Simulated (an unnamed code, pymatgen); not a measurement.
**What does Fe₃RhC look like in a diffractometer?**

```cif
data_sample
_cell_length_a 3.81587
_cell_length_b 3.81587
_cell_length_c 3.81587
_cell_angle_alpha 90.0000
_cell_angle_beta 90.0000
_cell_angle_gamma 90.0000
_space_group_name_H-M_alt 'Pm-3m'
_space_group_IT_number 221
loop_
_space_group_symop_operation_xyz
  'x,y,z'
  '-x,-y,-z'
  '-y,x,z'
  'y,-x,-z'
  '-x,-y,z'
  'x,y,-z'
  'y,-x,z'
  '-y,x,-z'
  'x,-y,-z'
  '-x,y,z'
  '-y,-x,-z'
  'y,x,z'
  '-x,y,-z'
  'x,-y,z'
  'y,x,-z'
  '-y,-x,z'
  'z,x,y'
  '-z,-x,-y'
  'z,-y,x'
  '-z,y,-x'
  'z,-x,-y'
  '-z,x,y'
  'z,y,-x'
  '-z,-y,x'
  '-z,x,-y'
  'z,-x,y'
  '-z,-y,-x'
  'z,y,x'
  '-z,-x,y'
  'z,x,-y'
  '-z,y,x'
  'z,-y,-x'
  'y,z,x'
  '-y,-z,-x'
  'x,z,-y'
  '-x,-z,y'
  '-y,z,-x'
  'y,-z,x'
  '-x,z,y'
  'x,-z,-y'
  '-y,-z,x'
  'y,z,-x'
  '-x,-z,-y'
  'x,z,y'
  'y,-z,-x'
  '-y,z,x'
  'x,-z,y'
  '-x,z,-y'
loop_
_atom_site_label
_atom_site_type_symbol
_atom_site_fract_x
_atom_site_fract_y
_atom_site_fract_z
_atom_site_occupancy
  Rh1 Rh 0.000000 0.000000 0.000000 1
  Fe1 Fe 0.500000 0.000000 0.500000 1
  C1 C 0.500000 0.500000 0.500000 1
```

A made-up structure: cell and coordinates come from a PBE relaxation of a made-up starting structure.

Give the powder pattern for Co Kα1 X-rays, λ = 1.78896 Å, 2θ from 5° to 80° (all lines; no thermal factor).

```
2θ (°)   d (Å)      I  hkl
27.114  3.8159    5.4  100
38.720  2.6982   12.1  110
47.909  2.2031  100.0  111
55.916  1.9079   53.7  200
63.223  1.7065    2.8  210
70.085  1.5578    4.4  211
```

The strongest lines are 111 at 47.91°, 200 at 55.92° and 110 at 38.72°. These are simulated lines (pymatgen; kinematic powder X-ray diffraction, neutral independent atoms without anomalous dispersion, Lorentz-polarisation factor of an unpolarised beam without monochromator).

Intensity goes as |F|² × multiplicity × Lorentz-polarisation factor, with F = Σ f exp(−B s²) × Σ exp 2πi(hx + ky + lz) over the elements, s = sin θ/λ (f in electrons):

| hkl | s (Å⁻¹) | Rh: f·T × phase sum | Fe: f·T × phase sum | C: f·T × phase sum | abs F | m | LP | I |
| --- | --- | --- | --- | --- | --- | --- | --- | --- |
| 111 | 0.227 | 34.41 × (1.00) | 19.12 × (3.00) | 3.22 × (-1.00) | 88.6 | 8 | 9.6 | 100.0 |
| 110 | 0.185 | 36.65 × (1.00) | 20.58 × (-1.00) | 3.77 × (1.00) | 19.8 | 12 | 15.5 | 12.1 |
| 210 | 0.293 | 31.26 × (1.00) | 16.92 × (-1.00) | 2.55 × (-1.00) | 11.8 | 24 | 5.1 | 2.8 |

For 111, |F| is 93 % of what all atoms in phase would give; for 210 it is 14 %.

Run times and hardware (Fe3RhC), all on 4 threads of Arm Neoverse V2, shared host:

| program | run | level | atoms | k-mesh | cutoff | wall time |
| --- | --- | --- | --- | --- | --- | --- |
| pymatgen | X-ray powder pattern | – | – | – | – | 1.2 s |
| unnamed code | cell relaxation | PBE, spin-polarised | 5 | 7×7×7 | 420 eV | 15 s |

[Logs are printed without paths, hosts, clocks, repeated set-up lines and the standing remarks that a program may print on its own settings, such as how far it seeks lower states.]

[A formula made up here can match a known compound.]
